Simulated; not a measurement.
# What other settings do to the phonons of Sn2Ge (model cell, started as cuprite), part 2 of 2

Aim: a phonon run on Sn2Ge (model cell, started as cuprite) at the usual settings, then tests of other inputs against it.

DFT LDA, scalar-relativistic, plane waves, PAW.

So far, highest frequency on the path or at a solved wavevector (cm⁻¹): step 3 (response at finite wavevector) 256.

The structure was built from a prototype and need not be the compound's stable phase.

### Step 4. Test: SCF threshold 1e-05 eV (continued)

Patterns of degenerate modes are one choice out of their space. Modes at Γ, with each element's share of the kinetic energy (negative means imaginary):

| mode | frequency (cm⁻¹) | symmetry | Ge % | Sn % |
| --- | --- | --- | --- | --- |
| 1 | -85.1 | T2u | 0 | 100 |
| 2 | -85.1 | T2u | 0 | 100 |
| 3 | -85.1 | T2u | 0 | 100 |
| 4 | -79.4 | Eu | 0 | 100 |
| 5 | -79.4 | Eu | 0 | 100 |
| 6 | -77.6 | T1u | 30 | 70 |
| 7 | -77.6 | T1u | 30 | 70 |
| 8 | -77.6 | T1u | 30 | 70 |
| 9 | 0.0 | acoustic | 23 | 77 |
| 10 | 0.0 | acoustic | 23 | 77 |
| 11 | 0.0 | acoustic | 23 | 77 |
| 12 | 161.8 | T2g | 100 | 0 |
| 13 | 161.8 | T2g | 100 | 0 |
| 14 | 161.8 | T2g | 100 | 0 |
| 15 | 178.1 | A2u | 0 | 100 |
| 16 | 253.1 | T1u | 46 | 54 |
| 17 | 253.1 | T1u | 46 | 54 |
| 18 | 253.1 | T1u | 46 | 54 |

With SCF threshold 1e-05 eV the modes on the same q mesh, paired by rank, move by less than 0.1 cm⁻¹.

### Step 5. Test: Gaussian smearing 0.01 eV

The change under test: Gaussian smearing 0.01 eV. Smearing changes how the states near the Fermi level or the gap screen a displacement.

Contents of input.yaml:

```yaml
crystal:
  lattice:
    - [5.87551948, 0.0, 0.0]
    - [0.0, 5.87551948, 0.0]
    - [0.0, 0.0, 5.87551948]
  atoms:
    - { symbol: Ge, position: [0.0, 0.0, 0.0] }
    - { symbol: Ge, position: [0.5, 0.5, 0.5] }
    - { symbol: Sn, position: [0.25, 0.25, 0.25] }
    - { symbol: Sn, position: [0.75, 0.75, 0.25] }
    - { symbol: Sn, position: [0.75, 0.25, 0.75] }
    - { symbol: Sn, position: [0.25, 0.75, 0.75] }
kpoints:
  mp_grid: { grid: [6, 6, 6] }
hamiltonian:
  xc: lda
scf:
  occupations: { method: gaussian, width: 0.01 }
output:
  eigenvalues: true
phonons:
  method: dfpt
  qmesh: [2, 2, 2]
  temperatures: { t_max: 1000, t_step: 50 }
  qpath:
    path:
      - [[0.0, 0.0, 0.0], [0.0, 0.5, 0.0], [0.5, 0.5, 0.0], [0.0, 0.0, 0.0], [0.5, 0.5, 0.5], [0.0, 0.5, 0.0]]
      - [[0.5, 0.5, 0.5], [0.5, 0.5, 0.0]]
    npoints: 10
```

Run with:

```console
dft run input.yaml --threads 8 --pin off --max-ram 14336MiB --backend cpu --events-out ev --progress --plain --runs-dir out
```

Numbers of over 12 decimals in the logs are rounded to 6 here.

The log of the run:

```text
[...]
Crystal: 6 atoms, lattice volume = 202.833 Å³
Basis set: ecut = 420 eV, 3911 PW (Γ), exchange–correlation on 80×80×80 points (8 copies of the dense FFT grid, shifted against one another)
Bands: 51, of which v1, the nominal top of the filled ones, is band 42 counted from 1 (41 counted from 0)
Symmetry: 48 space group operations
k-points: 20 of 216
[...]
SCF iter   1: F=—  HF=-31944.813545 eV  |F-HF|=—  |Δ(HF+E_count)|=         —  Δρ=5.28e-3  dr2=3.43e-2  ethr=1.77e-3  ⟨swp⟩=8.1  Hψ=4532  notcnv=0
[...]
SCF iter  10: F=-31944.799341 eV  HF=-31944.799341 eV  |F-HF|=1.09e-11  |Δ(HF+E_count)|=  3.27e-11  Δρ=1.66e-8  dr2=6.38e-13  ethr=1.00e-12  ⟨swp⟩=12.8  Hψ=4867  notcnv=0
SCF 1 converged in 10 iterations: F = -31944.799341 eV  dr2 = 6.38e-13
[...]
SCF iter   6: F=-31944.799341 eV  HF=-31944.799341 eV  |F-HF|=0.00e0  |Δ(HF+E_count)|=  7.28e-12  Δρ=1.36e-8  dr2=3.46e-13  ethr=1.00e-12  ⟨swp⟩=3.2  Hψ=2226  notcnv=0
SCF 2 converged in 6 iterations: F = -31944.799341 eV  dr2 = 3.46e-13
[...]
SCF converged after 10 iterations
Free energy (F): -31944.799341 eV
[...]
Internal energy: -31944.798802 eV  (E = F + TS)
E sigma→0 (E₀):  -31944.799072 eV
Entropy (-TS):   -0.000539 eV (-0.090 meV/atom)
Fermi energy:    6.326766 eV
[...]
--- Band table (eV; the first three rows and the last of 20) ---
  k-point 0: bands = [... 38 lower, 3.3864, 4.3290, 4.3290, 7.3760, 7.3760, 7.3760, 7.9382, 7.9382, ... 5 higher]
  k-point 1: bands = [... 38 lower, 4.4492, 4.4655, 4.6022, 6.9429, 6.9447, 6.9447, 7.9455, 8.1762, ... 5 higher]
  k-point 2: bands = [... 38 lower, 4.8052, 5.3193, 5.6484, 6.1354, 6.7094, 6.7094, 7.5280, 7.6584, ... 5 higher]
  k-point 19: bands = [... 38 lower, 4.6535, 6.2193, 6.2193, 6.2193, 8.4218, 8.4218, 8.4882, 8.4882, ... 5 higher]
[...]
ASR residual: 4.182e-5 → 0.000e0 eV/Å²; symmetrization residual: 2.854e-6 eV/Å²
  ASR residual per site (eV/Å²): 4.63e-6 4.63e-6 4.18e-5 4.18e-5 4.18e-5 4.18e-5
[...]
--- Phonons (arbitrary-q DFPT): 4 irreducible q on the 2×2×2 mesh ---
[...]
interpolated dispersion: 62 rows × 18 modes
[...]
```

Elapsed: 2.5 min, on 8 threads of Arm Neoverse V2, shared host; peak memory 3 GiB; 19 min of CPU time.

This step gave:

- sum-rule residual before enforcement: 4.18e-5 eV/Å²
- lowest frequency on the path: -102.8 cm⁻¹
- highest frequency on the path or at a solved wavevector: 255.5 cm⁻¹
- highest optical mode at the zone centre (no LO-TO term): 253.3 cm⁻¹
- lowest optical zone-centre mode: -83.57 cm⁻¹
- lowest mode on the q mesh (acoustic modes at Γ apart): -102.8 cm⁻¹

Frequencies (cm⁻¹) solved at each irreducible wavevector; negative means imaginary. Frequencies by wavevector, by row:

| q in reciprocal lattice units | star | mode 1 | mode 2 | mode 3 | mode 4 | mode 16 | mode 17 | mode 18 |
| --- | --- | --- | --- | --- | --- | --- | --- | --- |
| 0 0 0 | 1 | -83.6 | -83.6 | -83.6 | -77.2 | 253.3 | 253.3 | 253.3 |
| 0 0 -0.5 | 3 | -90.4 | -90.4 | -83 | -83 | 229.9 | 255.5 | 255.5 |
| 0 -0.5 -0.5 | 3 | -86 | -86 | -81.7 | -81.7 | 224.5 | 250.7 | 250.7 |
| -0.5 -0.5 -0.5 | 1 | -102.8 | -102.8 | -102.8 | -64.9 | 251.2 | 251.2 | 251.2 |

Patterns of degenerate modes are one choice out of their space. Modes at Γ, with each element's share of the kinetic energy (negative means imaginary):

| mode | frequency (cm⁻¹) | symmetry | Ge % | Sn % |
| --- | --- | --- | --- | --- |
| 1 | -83.6 | T2u | 0 | 100 |
| 2 | -83.6 | T2u | 0 | 100 |
| 3 | -83.6 | T2u | 0 | 100 |
| 4 | -77.2 | T1u | 30 | 70 |
| 5 | -77.2 | T1u | 30 | 70 |
| 6 | -77.2 | T1u | 30 | 70 |
| 7 | -67.7 | Eu | 0 | 100 |
| 8 | -67.7 | Eu | 0 | 100 |
| 9 | 0.0 | acoustic | 23 | 77 |
| 10 | 0.0 | acoustic | 23 | 77 |
| 11 | 0.0 | acoustic | 23 | 77 |
| 12 | 167.7 | T2g | 100 | 0 |
| 13 | 167.7 | T2g | 100 | 0 |
| 14 | 167.7 | T2g | 100 | 0 |
| 15 | 178.9 | A2u | 0 | 100 |
| 16 | 253.3 | T1u | 46 | 54 |
| 17 | 253.3 | T1u | 46 | 54 |
| 18 | 253.3 | T1u | 46 | 54 |

With Gaussian smearing 0.01 eV the modes on the same q mesh, paired by rank, move by up to 23.3 cm⁻¹.

### Step 6. Summary of results

* highest optical mode at the zone centre (no LO-TO term), base: 253 cm⁻¹
* lowest optical zone-centre mode, base: -85.1 cm⁻¹
* highest optical mode at the zone centre (no LO-TO term), SCF threshold 1e-05 eV: 253 cm⁻¹
* lowest optical zone-centre mode, SCF threshold 1e-05 eV: -85.1 cm⁻¹
* highest optical mode at the zone centre (no LO-TO term), Gaussian smearing 0.01 eV: 253 cm⁻¹
* lowest optical zone-centre mode, Gaussian smearing 0.01 eV: -83.6 cm⁻¹

In words: Of the tests that ran, the largest move (23.3 cm⁻¹) comes with Gaussian smearing 0.01 eV. With SCF threshold 1e-05 eV the modes on the same q mesh, paired by rank, move by less than 0.1 cm⁻¹. With Gaussian smearing 0.01 eV the modes on the same q mesh, paired by rank, move by up to 23.3 cm⁻¹. The base run itself has imaginary modes: it ran to its end, but the structure is not a minimum. With no gap, or one that is small against the smearing, the frequencies hang on the k mesh and the smearing, most of all near Kohn anomalies. Spin-orbit coupling is left out, which can matter for the heavy elements here. The starting cell was built on a prototype and not taken from a measurement, so the phase need not exist. These are harmonic frequencies at zero temperature: anharmonic shifts, linewidths and thermal expansion are left out.

[Logs are printed without paths, hosts, clocks, repeated set-up lines and the standing remarks that a program may print on its own settings, such as how far it seeks lower states.]

[Hosts, paths, dates, database ids (printed as entryN), source tags and the programs' standing remarks are cut or masked in the printed files.]
